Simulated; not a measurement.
# Calculated records

```json
{"subject": "I(V) of Pd(111) / 4.0 Å vacuum / Rh(111)", "lattice_ang": [[2.7505, 0.0, 0.0], [-1.3753, 2.382, 0.0], [0.0, 0.0, 63.546]], "atoms": [["Pd", 0.0, 0.0, 0.1102], ["Pd", 0.3333, 0.6667, 0.1455], ["Pd", 0.6667, 0.3333, 0.1808], ["Pd", 0.0, 0.0, 0.2162], ["Pd", 0.3333, 0.6667, 0.2515], ["Pd", 0.6667, 0.3333, 0.2869], ["Pd", 0.0, 0.0, 0.3222], ["Pd", 0.3333, 0.6667, 0.3575], ["Pd", 0.6667, 0.3333, 0.3929], ["Pd", 0.0, 0.0, 0.4282], ["Pd", 0.3333, 0.6667, 0.4636], ["Rh", 0.0, 0.0, 0.5265], ["Rh", 0.3333, 0.6667, 0.5595], ["Rh", 0.6667, 0.3333, 0.5926], ["Rh", 0.0, 0.0, 0.6256], ["Rh", 0.3333, 0.6667, 0.6586], ["Rh", 0.6667, 0.3333, 0.6917], ["Rh", 0.0, 0.0, 0.7247], ["Rh", 0.3333, 0.6667, 0.7577], ["Rh", 0.6667, 0.3333, 0.7908], ["Rh", 0.0, 0.0, 0.8238], ["Rh", 0.3333, 0.6667, 0.8568], ["Rh", 0.6667, 0.3333, 0.8898]], "method": "plane-wave DFT, PBE, PAW files; density and current solved under bias between two reservoirs (Landauer), atoms on ideal sites; PAW set soft_1 (and 2 further levels or steps)", "program": "unnamed code", "settings_of_one_run": "cutoff 420 eV, 8×8×1 k-mesh, Fermi-Dirac occupations, smearing width 0.1 eV, left face Pd(111), right face Rh(111), gap 4 A, plane to plane, PAW set soft 1", "cost": "2 runs, 44 min in all on 4 threads of Arm Neoverse V1, shared host (the runs of this entry)", "notes": "The program’s warnings: xc potential rough in thin density. On every other k-point the current differs by up to 1.7 % (at 0.6 V), a sign, though no proof, that the mesh serves.", "results": {"conductance_at_0_v": "3.3e14 S/m²", "current_density_at_minus_0p6_v": "-1.74e14 A/m²", "current_density_at_minus_0p3_v": "-8.98e13 A/m²", "current_density_at_0p3_v": "1.15e14 A/m²", "current_density_at_0p6_v": "2.41e14 A/m²", "voltage_drop_at_0p6_v": "0.538 V"}}
```

[Logs are printed without paths, hosts, clocks, repeated set-up lines and the standing remarks that a program may print on its own settings, such as how far it seeks lower states.]

[Hosts, paths, dates, database ids (printed as entryN), source tags and the programs' standing remarks are cut or masked in the printed files.]
